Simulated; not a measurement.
# The 1T-SiS2 bilayer (AA) between two gates, part 2 of 3

Aim: screening and gap of the neutral 1T-SiS2 bilayer (AA) between oppositely charged gates.

Plane-wave DFT, PBE-D3(BJ), built-in PAW.

So far. Step 2 (Relaxation): The lattice constant a goes from 3.300 to 3.270 Å.

## (3) Gated layer, displacement field 0

The slab is cut off from its images along the normal. Two sheets of opposite charge stand for the gates, so the stack stays neutral in a displacement field; barriers ahead of the sheets keep electrons from leaking to them. The uncharged case sets the zero.

The cell differs from the one that the last finished run ended in (c 44.178 → 45.017 Å).

File input.yaml:

```yaml
crystal:
  lattice:
    - [3.2701054127, 0.0, 0.0]
    - [-1.6350527064, 2.8319943605, 0.0]
    - [0.0, 0.0, 45.0174330601]
  atoms:
    - { symbol: S, position: [0.6666666667, 0.3333333333, 0.4065091845] }
    - { symbol: Si, position: [0.0, 0.0, 0.4359510184] }
    - { symbol: S, position: [0.3333333333, 0.6666666667, 0.4653449365] }
    - { symbol: S, position: [0.6666666667, 0.3333333333, 0.5346550635] }
    - { symbol: Si, position: [0.0, 0.0, 0.5640489816] }
    - { symbol: S, position: [0.3333333333, 0.6666666667, 0.5934908155] }
  periodic: [true, true, false]
  symmetry: { detect: true }
kpoints:
  mp_grid: { grid: [24, 24, 1] }
  band_path:
    path: [[0, 0, 0], [0.5, 0, 0], [0.33333333, 0.33333333, 0], [0, 0, 0]]
    npoints: 16
hamiltonian:
  xc: pbe
  dispersion: d3bj
scf:
  occupations: { method: fermi_dirac, width: 0.05 }
  convergence: { dr2_threshold: 1.0e-10 }
output:
  forces: true
  eigenvalues: true
  dos: { projected: true, e_range: [-3, 3], de: 0.01 }
  write_potential: true
  write_density: true
  volumetric_format: npy
  elf: true
external_charges:
  - { charge: 0, barrier: 10, axis: 3, height: 31.217, sigma: 0.25 }
  - { charge: 0, barrier: 10, axis: 3, height: 13.8, sigma: 0.25 }
```

Command:

```sh
$ dft run input.yaml --threads 2 --pin off --max-ram 3072MiB --backend cpu --events-out ev --progress --plain --runs-dir out
```

Numbers of over 12 decimals in the logs are rounded to 6 here.

Log:

```text
[...]
Crystal: 6 atoms, lattice volume = 416.903 Å³
Basis set: ecut = 420 eV, 8323 PW (Γ), exchange–correlation on 48×48×640 points (8 copies of the dense FFT grid, shifted against one another)
Bands: 22, of which v1, the nominal top of the filled ones, is band 16 counted from 1 (15 counted from 0)
Symmetry: 6 space group operations
k-points: 61 of 576 (time reversal used)
[...]
SCF iter   1: F=—  HF=-4884.917862 eV  |F-HF|=—  |Δ(HF+E_count)|=         —  Δρ=1.15e-3  dr2=1.45e-2  ethr=1.77e-3  ⟨swp⟩=16.6  Hψ=15826  notcnv=0
[...]
SCF iter  11: F=-4884.917394 eV  HF=-4884.917394 eV  |F-HF|=8.82e-11  |Δ(HF+E_count)|=  6.82e-11  Δρ=3.81e-8  dr2=7.59e-12  ethr=1.00e-12  ⟨swp⟩=20.3  Hψ=15103  notcnv=0
SCF 1 converged in 11 iterations: F = -4884.917394 eV  dr2 = 7.59e-12
[...]
NSCF: frozen V_eff on 49 k-points
SCF converged after 11 iterations
Free energy (F): -4884.917394 eV
[...]
Internal energy: -4884.917394 eV  (E = F + TS)
E sigma→0 (E₀):  -4884.917394 eV
Entropy (-TS):   -0.000000 eV (-0.000 meV/atom)
Fermi energy:    -5.671983 eV
[...]
--- Forces (eV/Å), atoms and charges each counted from 1 ---
  atom   1  S      0.00000000    -0.00000000     0.00179068
  atom   2  Si    -0.00000000     0.00000000     0.00017284
  atom   3  S     -0.00000000     0.00000000    -0.00196022
  atom   4  S      0.00000000    -0.00000000     0.00195934
  atom   5  Si     0.00000000    -0.00000000    -0.00017150
  atom   6  S     -0.00000000     0.00000000    -0.00179164
  external charge   1     0.00000000     0.00000000     0.00019745
  external charge   2     0.00000000     0.00000000    -0.00019719
  max |Σ_I F_I| component, the external charges' with the atoms': 2.49e-7 eV/Å
--- Band table (eV; the first three rows and the last of 61) ---
  k-point 0: bands = [... 12 lower, -6.7638, -6.7638, -6.7545, -6.7545, -2.4357, -2.1473, -1.7756, -1.7467, ... 2 higher]
  k-point 1: bands = [... 12 lower, -6.7451, -6.7148, -6.5983, -6.5744, -2.3088, -2.0790, -1.6289, -1.6020, ... 2 higher]
  k-point 2: bands = [... 12 lower, -6.9949, -6.8912, -6.4697, -6.4359, -2.1353, -2.0863, -1.4015, -1.2924, ... 2 higher]
  k-point 60: bands = [... 12 lower, -7.7668, -7.7668, -7.3247, -7.3247, -3.5796, -3.0056, -0.2937, -0.2937, ... 2 higher]
```

Elapsed: 100 s, on 2 threads of Arm Neoverse N1, shared host; peak memory 0.85 GiB; 3.3 min of CPU time.

This step gave:

| Item | Value |
| --- | --- |
| gap along the path | 1.364 eV |
| smallest direct gap along the path | 1.975 eV |
| gap, the smaller of path and mesh | 1.364 eV |
| potential beyond the upper barrier and gate, less the barrier, from the Fermi level | 5.672 eV |

Running mean over a fixed 2.7 Å (it still follows the layers) of the planar mean; beyond a gate it holds the 10 eV model barrier. The electron's electrostatic potential energy less the Fermi level by z:

```tsv
z (Å)	electron's electrostatic potential energy less the Fermi level (eV)
4	15.7
6	15.7
8	15.7
10	15.7
12	15.7
14	9.92
16	5.38
18	-3.05
20	-8.63
22	0.182
24	-4.53
26	-8.24
28	1.98
30	6.30
32	13.6
34	15.7
36	15.7
38	15.7
40	15.7
```

The density of states has structure finer than the step of the table below, so its rows give means over 0.2 eV, whole bins alone (the curve runs from -3 to 2.65 eV). Peaks (eV: height): -2.43: 4.67, -2.16: 6.99, -1.92: 12.1, -1.76: 6.13, -1.42: 13.2, -1.28: 12.8, -1.04: 10.4.

The density of states by energy, zero at the Fermi level of the run, which the smearing sets inside the gap; means over each step:

energy (eV), density of states (states/eV a cell) and a bar:
```
     -2.8        1.9 ######
     -2.6        2.5 ########
     -2.4        3.5 ###########
     -2.2        4.2 #############
     -2.0        6.4 ####################
     -1.8        5.3 ################
     -1.6        4.8 ###############
     -1.4        9.8 ##############################
     -1.2        5.0 ###############
     -1.0        4.2 #############
     -0.8        1.9 ######
     -0.6        0.0 
     -0.4        0.0 
     -0.2        0.0 
      0.0        0.0 
      0.2        0.0 
      0.4        0.0 
      0.6        0.0 
      0.8        0.8 ##
      1.0        0.9 ###
      1.2        1.0 ###
      1.4        1.0 ###
      1.6        1.1 ###
      1.8        1.2 ####
      2.0        1.5 #####
      2.2        2.5 ########
      2.4        1.9 ######
```

Projected DOS per atom over height of the atomic layer and energy from the Fermi level. Layers: S Si S S Si S from below.

Values in states/eV, 22 rows by 6 columns, each cell a mean:
```
0.25 0.43 0.25 0.25 0.43 0.25
0.28 0.47 0.29 0.28 0.47 0.28
0.19 0.33 0.19 0.19 0.33 0.19
0.14 0.26 0.14 0.14 0.26 0.14
0.12 0.22 0.11 0.11 0.22 0.12
0.10 0.20 0.10 0.10 0.20 0.10
0.09 0.18 0.09 0.09 0.18 0.09
0.05 0.10 0.05 0.05 0.10 0.05
0.00 0.00 0.00 0.00 0.00 0.00
0.00 0.00 0.00 0.00 0.00 0.00
0.00 0.00 0.00 0.00 0.00 0.00
0.00 0.00 0.00 0.00 0.00 0.00
0.00 0.00 0.00 0.00 0.00 0.00
0.50 0.06 0.47 0.47 0.06 0.50
0.98 0.07 1.00 1.00 0.07 0.98
1.97 0.10 2.11 2.11 0.10 1.97
1.24 0.10 1.34 1.34 0.10 1.24
1.57 0.15 1.41 1.41 0.15 1.57
1.11 0.16 0.94 0.94 0.16 1.11
0.83 0.15 0.78 0.78 0.15 0.83
0.54 0.16 0.51 0.51 0.16 0.54
0.34 0.18 0.34 0.34 0.18 0.34
```
Columns: height of the atomic layer (Å) from 18.3 to 26.7 (not evenly spaced); rows upwards: energy from the Fermi level (eV) from -2.98 to 2.62.

The electronic bands at the labelled points (eV, zero at the Fermi level of the run, which the smearing sets inside the gap):

```tsv
point	band 13	band 14	band 15	band 16	band 17	band 18	band 19	band 20
Γ	-1.09	-1.09	-1.08	-1.08	3.24	3.52	3.90	3.93
halfway	-1.98	-1.29	-0.96	-0.88	2.05	2.22	4.75	5.03
M	-1.95	-1.83	-1.42	-1.32	0.66	0.69	4.22	4.32
halfway	-2.24	-1.95	-1.78	-1.53	1.97	2.07	4.97	5.31
K	-2.09	-2.09	-1.65	-1.65	2.09	2.67	5.38	5.38
halfway	-2.23	-2.13	-1.49	-1.04	2.97	3.00	4.89	4.92
Γ	-1.09	-1.09	-1.08	-1.08	3.24	3.52	3.90	3.93
```

Valence density in the ca plane at fractional y = 0.000, with atoms of Si within 0.2 Å of it. It is the smooth field of the valence electrons, not physical close to the nuclei.

Values in e/Å³, 5 rows by 16 columns, each cell a mean:
```
0.00 0.00 0.00 0.00 0.00 0.00 0.04 0.21 0.28 0.32 0.12 0.02 0.06 0.27 0.26 0.30
0.00 0.00 0.00 0.00 0.00 0.01 0.10 0.37 0.33 0.38 0.28 0.05 0.16 0.40 0.32 0.40
0.00 0.00 0.00 0.00 0.00 0.01 0.15 0.47 0.27 0.38 0.38 0.07 0.22 0.47 0.25 0.44
0.00 0.00 0.00 0.00 0.00 0.01 0.08 0.31 0.35 0.38 0.22 0.04 0.12 0.35 0.34 0.37
0.00 0.00 0.00 0.00 0.00 0.00 0.03 0.19 0.22 0.28 0.10 0.02 0.05 0.24 0.19 0.27
```
Columns run along c (16.0 Å, from fractional 0.24 to 0.60 of the cell), rows up along a (3.3 Å). Atoms in or near the plane, at fractional coordinates: Si at (0.44, 0.00), Si at (0.56, 0.00).

ELF in the ca plane at fractional y = 0.000, with atoms of Si within 0.2 Å of it. It is the smooth field of the valence electrons, not physical close to the nuclei.

Ten even steps from '0' (0.00) to '9' (0.78), each cell a mean:
```
00000000000000000001255324531000000125522453
00000000000000000134678657865310013467855786
00000000000000013578998547898851037899855789
00000000000000025899996325899971059999632589
00000000000000014799997436899961048999743689
00000000000000001357788657887630025788865888
00000000000000000012467436753100001246743675
00000000000000000000243332431000000024333243
```
Columns run along c (16.0 Å, from fractional 0.24 to 0.60 of the cell), rows up along a (3.3 Å). Atoms in or near the plane, at fractional coordinates: Si at (0.44, 0.00), Si at (0.56, 0.00).

Electrostatic potential energy in the ca plane at fractional y = 0.000, with atoms of Si within 0.2 Å of it. With pseudopotentials it is smooth inside the atoms' cores, unlike the true potential.

Ten even steps from '0' (-57 eV) to '9' (10 eV), each cell a mean:
```
99999999888888888888762001578888888876200157
99999999888888888888775335677888888877533567
99999999888888888887777777777788887777777777
99999999888888888877677777766788887767777776
99999999888888888877677777767788887767777776
99999999888888888887776656777888888777665677
99999999888888888888774113678888888876411367
99999999888888888888762000478888888876100057
```
Columns run along c (16.0 Å, from fractional 0.24 to 0.60 of the cell; values clipped at the 3rd and 97th percentile), rows up along a (3.3 Å). Atoms in or near the plane, at fractional coordinates: Si at (0.44, 0.00), Si at (0.56, 0.00).

The gap, the smaller of path and mesh, is 1.364 eV.

## (4) Gated layer, displacement field 0.543 V/nm

Edit input.yaml of step 3 so:

```diff
@@ -28,3 +28,2 @@
   eigenvalues: true
-  dos: { projected: true, e_range: [-3, 3], de: 0.01 }
   write_potential: true
@@ -32,5 +31,6 @@
   volumetric_format: npy
-  elf: true
 external_charges:
   - { charge: 0, barrier: 10, axis: 3, height: 31.217, sigma: 0.25 }
+  - { charge: -0.002778, axis: 3, height: 32.717, sigma: 0.5 }
   - { charge: 0, barrier: 10, axis: 3, height: 13.8, sigma: 0.25 }
+  - { charge: 0.002778, axis: 3, height: 12.3, sigma: 0.5 }
```

Log:

```text
[...]
Crystal: 6 atoms, lattice volume = 416.903 Å³
Basis set: ecut = 420 eV, 8323 PW (Γ), exchange–correlation on 48×48×640 points (8 copies of the dense FFT grid, shifted against one another)
Bands: 22, of which v1, the nominal top of the filled ones, is band 16 counted from 1 (15 counted from 0)
Symmetry: 6 space group operations
k-points: 61 of 576 (time reversal used)
[...]
SCF iter   1: F=—  HF=-4885.450782 eV  |F-HF|=—  |Δ(HF+E_count)|=         —  Δρ=2.24e-2  dr2=2.00e0  ethr=3.10e-3  ⟨swp⟩=16.9  Hψ=15695  notcnv=0
[...]
SCF iter  13: F=-4884.916593 eV  HF=-4884.916593 eV  |F-HF|=1.27e-11  |Δ(HF+E_count)|=  4.73e-11  Δρ=6.01e-8  dr2=2.14e-11  ethr=1.00e-12  ⟨swp⟩=22.6  Hψ=16461  notcnv=0
SCF 1 converged in 13 iterations: F = -4884.916593 eV  dr2 = 2.14e-11
[...]
SCF converged after 13 iterations
Free energy (F): -4884.916593 eV
[...]
Internal energy: -4884.916593 eV  (E = F + TS)
E sigma→0 (E₀):  -4884.916593 eV
Entropy (-TS):   -0.000000 eV (-0.000 meV/atom)
Fermi energy:    -5.672006 eV
[...]
--- Forces (eV/Å), atoms and charges each counted from 1 ---
  atom   1  S      0.00000000    -0.00000000    -0.00618719
  atom   2  Si    -0.00000000     0.00000000     0.01569280
  atom   3  S     -0.00000000     0.00000000    -0.00949074
  atom   4  S      0.00000000    -0.00000000    -0.00573312
  atom   5  Si     0.00000000    -0.00000000     0.01536367
  atom   6  S     -0.00000000     0.00000000    -0.00962091
  external charge   1     0.00000000     0.00000000     0.00018536
  external charge   2     0.00000000     0.00000000    -0.00007540
  external charge   3     0.00000000     0.00000000    -0.00021016
  external charge   4     0.00000000     0.00000000     0.00007539
  max |Σ_I F_I| component, the external charges' with the atoms': 3.04e-7 eV/Å
--- Band table (eV; the first three rows and the last of 61) ---
  k-point 0: bands = [... 12 lower, -6.7877, -6.7877, -6.7271, -6.7271, -2.4397, -2.1438, -1.7954, -1.7271, ... 2 higher]
  k-point 1: bands = [... 12 lower, -6.7639, -6.6961, -6.6197, -6.5532, -2.3136, -2.0748, -1.6493, -1.5819, ... 2 higher]
  k-point 2: bands = [... 12 lower, -6.9953, -6.8863, -6.4882, -6.4177, -2.1505, -2.0715, -1.4106, -1.2840, ... 2 higher]
  k-point 60: bands = [... 12 lower, -7.7700, -7.7681, -7.3298, -7.3156, -3.5814, -3.0041, -0.3021, -0.2880, ... 2 higher]
```

Run time: 1.7 min. Hardware: 2 threads; peak memory 0.84 GiB.

Numbers from this step:

| Property | Result |
| --- | --- |
| gap along the path | 1.331 eV |
| smallest direct gap along the path | 1.949 eV |
| gap, the smaller of path and mesh | 1.331 eV |
| potential beyond the upper barrier and gate, less the barrier, from the Fermi level | 5.976 eV |

Electronic bands along the path, in eV, zero at the Fermi level of the run, which the smearing sets inside the gap:

```tsv
point	band 13	band 14	band 15	band 16	band 17	band 18	band 19	band 20
Γ	-1.12	-1.12	-1.06	-1.06	3.23	3.53	3.88	3.94
halfway	-1.98	-1.29	-0.97	-0.87	2.05	2.23	4.75	5.03
M	-1.95	-1.82	-1.42	-1.31	0.64	0.71	4.22	4.32
halfway	-2.24	-1.95	-1.78	-1.53	1.96	2.08	4.97	5.31
K	-2.10	-2.10	-1.66	-1.64	2.09	2.67	5.37	5.38
halfway	-2.23	-2.12	-1.49	-1.04	2.95	3.02	4.87	4.94
Γ	-1.12	-1.12	-1.06	-1.06	3.23	3.53	3.88	3.94
```

The gap, the smaller of path and mesh, is 1.331 eV.

## (5) Gated layer, displacement field 1.09 V/nm

Edit input.yaml of step 4 so:

```diff
@@ -33,4 +33,4 @@
   - { charge: 0, barrier: 10, axis: 3, height: 31.217, sigma: 0.25 }
-  - { charge: -0.002778, axis: 3, height: 32.717, sigma: 0.5 }
+  - { charge: -0.005557, axis: 3, height: 32.717, sigma: 0.5 }
   - { charge: 0, barrier: 10, axis: 3, height: 13.8, sigma: 0.25 }
-  - { charge: 0.002778, axis: 3, height: 12.3, sigma: 0.5 }
+  - { charge: 0.005557, axis: 3, height: 12.3, sigma: 0.5 }
```

Log:

```text
[...]
Crystal: 6 atoms, lattice volume = 416.903 Å³
Basis set: ecut = 420 eV, 8323 PW (Γ), exchange–correlation on 48×48×640 points (8 copies of the dense FFT grid, shifted against one another)
Bands: 22, of which v1, the nominal top of the filled ones, is band 16 counted from 1 (15 counted from 0)
Symmetry: 6 space group operations
k-points: 61 of 576 (time reversal used)
[...]
--- Band table (eV; the first three rows and the last of 61) ---
  k-point 0: bands = [... 12 lower, -6.7797, -6.7797, -6.6951, -6.6951, -2.4512, -2.1340, -1.8251, -1.6981, ... 2 higher]
  k-point 1: bands = [... 12 lower, -6.7925, -6.6676, -6.6499, -6.5236, -2.3271, -2.0631, -1.6792, -1.5527, ... 2 higher]
  k-point 2: bands = [... 12 lower, -6.9956, -6.8730, -6.5174, -6.3892, -2.1784, -2.0452, -1.4325, -1.2644, ... 2 higher]
  k-point 60: bands = [... 12 lower, -7.7780, -7.7737, -7.3308, -7.3028, -3.5868, -2.9997, -0.3132, -0.2849, ... 2 higher]
[key lines of the parts left out:]
SCF converged after 14 iterations
Free energy (F): -4884.914189 eV
Fermi energy:    -5.672176 eV
```

Wall time 1.7 min (2 threads); peak memory 0.84 GiB.

The gap, the smaller of path and mesh, is 1.275 eV.

## (6) Gated layer, displacement field 2.17 V/nm

Edit input.yaml of step 5 so:

```diff
@@ -28,2 +28,3 @@
   eigenvalues: true
+  dos: { projected: true, e_range: [-3, 3], de: 0.01 }
   write_potential: true
@@ -31,6 +32,7 @@
   volumetric_format: npy
+  elf: true
 external_charges:
   - { charge: 0, barrier: 10, axis: 3, height: 31.217, sigma: 0.25 }
-  - { charge: -0.005557, axis: 3, height: 32.717, sigma: 0.5 }
+  - { charge: -0.011113, axis: 3, height: 32.717, sigma: 0.5 }
   - { charge: 0, barrier: 10, axis: 3, height: 13.8, sigma: 0.25 }
-  - { charge: 0.005557, axis: 3, height: 12.3, sigma: 0.5 }
+  - { charge: 0.011113, axis: 3, height: 12.3, sigma: 0.5 }
```

Log:

```text
[...]
Crystal: 6 atoms, lattice volume = 416.903 Å³
Basis set: ecut = 420 eV, 8323 PW (Γ), exchange–correlation on 48×48×640 points (8 copies of the dense FFT grid, shifted against one another)
Bands: 22, of which v1, the nominal top of the filled ones, is band 16 counted from 1 (15 counted from 0)
Symmetry: 6 space group operations
k-points: 61 of 576 (time reversal used)
[...]
--- Band table (eV; the first three rows and the last of 61) ---
  k-point 0: bands = [... 12 lower, -6.7284, -6.7284, -6.6307, -6.6307, -2.4916, -2.1007, -1.8874, -1.6388, ... 2 higher]
  k-point 1: bands = [... 12 lower, -6.8512, -6.7124, -6.6087, -6.4636, -2.3722, -2.0253, -1.7416, -1.4934, ... 2 higher]
  k-point 2: bands = [... 12 lower, -6.9909, -6.8320, -6.5796, -6.3302, -2.2410, -1.9891, -1.4918, -1.2165, ... 2 higher]
  k-point 60: bands = [... 12 lower, -7.8067, -7.7960, -7.3217, -7.2680, -3.6076, -2.9831, -0.3429, -0.2866, ... 2 higher]
[key lines of the parts left out:]
SCF converged after 14 iterations
Free energy (F): -4884.904575 eV
Fermi energy:    -5.673377 eV
```

Elapsed: 1.8 min, on 2 threads; peak memory 0.84 GiB; 3.7 min of CPU time.

The density of states has structure finer than the step of the table below, so its rows give means over 0.2 eV, whole bins alone (the curve runs from -3 to 2.55 eV). Peaks (eV: height): -1.96: 13.5, -1.87: 7.19, -1.45: 12.4, -1.26: 12.7, -1.02: 6.41, 2.11: 3.49.

Table of density of states by energy, zero at the Fermi level of the run, which the smearing sets inside the gap; means over each step:

energy (eV), density of states (states/eV a cell) and a bar:
```
     -2.8        2.1 ########
     -2.6        2.6 #########
     -2.4        3.4 ############
     -2.2        3.9 ##############
     -2.0        7.1 #########################
     -1.8        4.4 ################
     -1.6        5.5 ####################
     -1.4        8.4 ##############################
     -1.2        5.9 #####################
     -1.0        4.2 ###############
     -0.8        1.6 ######
     -0.6        0.4 #
     -0.4        0.0 
     -0.2        0.0 
      0.0        0.0 
      0.2        0.0 
      0.4        0.0 
      0.6        0.2 #
      0.8        0.6 ##
      1.0        0.9 ###
      1.2        0.9 ###
      1.4        1.0 ####
      1.6        1.1 ####
      1.8        1.2 ####
      2.0        1.7 ######
      2.2        2.4 ########
      2.4        1.8 #######
```

The gap, the smaller of path and mesh, is 1.156 eV.

## (7) Gated layer, displacement field 4.34 V/nm

Edit input.yaml of step 6 so:

```diff
@@ -35,4 +35,4 @@
   - { charge: 0, barrier: 10, axis: 3, height: 31.217, sigma: 0.25 }
-  - { charge: -0.011113, axis: 3, height: 32.717, sigma: 0.5 }
+  - { charge: -0.022226, axis: 3, height: 32.717, sigma: 0.5 }
   - { charge: 0, barrier: 10, axis: 3, height: 13.8, sigma: 0.25 }
-  - { charge: 0.011113, axis: 3, height: 12.3, sigma: 0.5 }
+  - { charge: 0.022226, axis: 3, height: 12.3, sigma: 0.5 }
```

Log:

```text
[...]
Crystal: 6 atoms, lattice volume = 416.903 Å³
Basis set: ecut = 420 eV, 8323 PW (Γ), exchange–correlation on 48×48×640 points (8 copies of the dense FFT grid, shifted against one another)
Bands: 22, of which v1, the nominal top of the filled ones, is band 16 counted from 1 (15 counted from 0)
Symmetry: 6 space group operations
k-points: 61 of 576 (time reversal used)
[...]
--- Band table (eV; the first three rows and the last of 61) ---
  k-point 0: bands = [... 12 lower, -6.6282, -6.6282, -6.5038, -6.5038, -2.6113, -2.0234, -2.0016, -1.5230, ... 2 higher]
  k-point 1: bands = [... 12 lower, -6.8576, -6.8283, -6.4929, -6.3468, -2.4979, -1.9329, -1.8674, -1.4343, ... 2 higher]
  k-point 2: bands = [... 12 lower, -6.9586, -6.7313, -6.7078, -6.2149, -2.3749, -1.8858, -1.6306, -1.2650, ... 2 higher]
  k-point 60: bands = [... 12 lower, -7.9021, -7.8708, -7.2728, -7.1756, -3.6811, -2.9264, -0.4289, -0.3186, ... 2 higher]
[key lines of the parts left out:]
SCF converged after 15 iterations
Free energy (F): -4884.866138 eV
Fermi energy:    -5.679434 eV
```

It took 2 min on 2 threads; peak memory 0.84 GiB; 3.9 min of CPU time.

The gap, the smaller of path and mesh, is 0.915 eV.

## (8) The series together

This step: plane-wave DFT, PBE-D3(BJ), built-in PAW; response to a displacement field between two gates.

The potential behind each gate is read from every run and counted from the uncharged case.

Numbers from this step:

- electrostatic distance between the gates: 11.18 Å
- geometric distance between the gates: 20.42 Å

Electron's potential behind the upper gate less behind the lower, less the value without field. Table of step of the electron's potential energy between the gates by displacement field D/eps0:

```tsv
displacement field D/eps0 (V/nm)	step of the electron's potential energy between the gates (eV)
0.00	0
0.54	0.607
1.09	1.21
2.17	2.43
4.34	4.85
```

The smaller of the gaps on the path and on the k-mesh, counted as 0 under 0.03 eV. Table of gap by displacement field D/eps0:

```tsv
displacement field D/eps0 (V/nm)	gap (eV)
0.00	1.36
0.54	1.33
1.09	1.28
2.17	1.16
4.34	0.915
```

By hand: 4.34 V/nm over the 20.42 Å between the sheets would give 8.87 V in vacuum; the run has 4.85 V, as over 11.18 Å.

(Continued in part 3 of 3.)

[Logs are printed without paths, hosts, clocks, repeated set-up lines and the standing remarks that a program may print on its own settings, such as how far it seeks lower states.]

[Hosts, paths, dates, database ids (printed as entryN), source tags and the programs' standing remarks are cut or masked in the printed files.]

[Maps of the electrostatic potential energy from the program leave out the sawtooth potential of an applied field or a dipole correction, so their vacuum need not be flat; planar profiles and work functions include it.]
